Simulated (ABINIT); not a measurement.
Computed results, one entry a study.

```
! title: InH (Fm-3m): zone-centre phonons
! method: DFT PBE, scalar-relativistic, plane waves, PseudoDojo norm-conserving pseudopotentials
! program: ABINIT 10.8.3
! settings of one run: cutoff 32 Ha, 12×12×12 k-mesh, nonlocal form spherical harmonics, fermi-dirac occupations, smearing width 0.01 Ha, q point (0, 0, 0), tolvrs 1.00e-10
! cost: 8 runs, 10 min in all on 2 MPI ranks of Arm Neoverse V1, shared host (the runs of this entry)
! notes: The structure was built from a prototype and need not be the compound’s stable phase. These are harmonic frequencies: anharmonic shifts and widths and the lattice’s thermal expansion are left out. In a metal the frequencies hang on the k mesh and the smearing, most of all near Kohn anomalies. A run on a mesh of wavevectors was begun and cut off at its time limit; it is not shown, and nothing is said of wavevectors that it left out.
! space group after relaxation: Fm-3m
! volume per atom: 16.0 Å³
! highest optical zone-centre mode (no LO-TO term): -296.6 cm⁻¹
CELL_PARAMETERS angstrom
0.00000 2.51970 2.51970
2.51970 0.00000 2.51970
2.51970 2.51970 0.00000
ATOMIC_POSITIONS crystal
In 0.00000 0.00000 0.00000
H 0.50000 0.50000 0.50000
```

[Host names and launcher messages were left out of these logs when they were recorded.]

[Logs are printed without paths, hosts, clocks, repeated set-up lines and the standing remarks that a program may print on its own settings, such as how far it seeks lower states.]

[Hosts, paths, dates, database ids (printed as entryN), source tags and the programs' standing remarks are cut or masked in the printed files.]
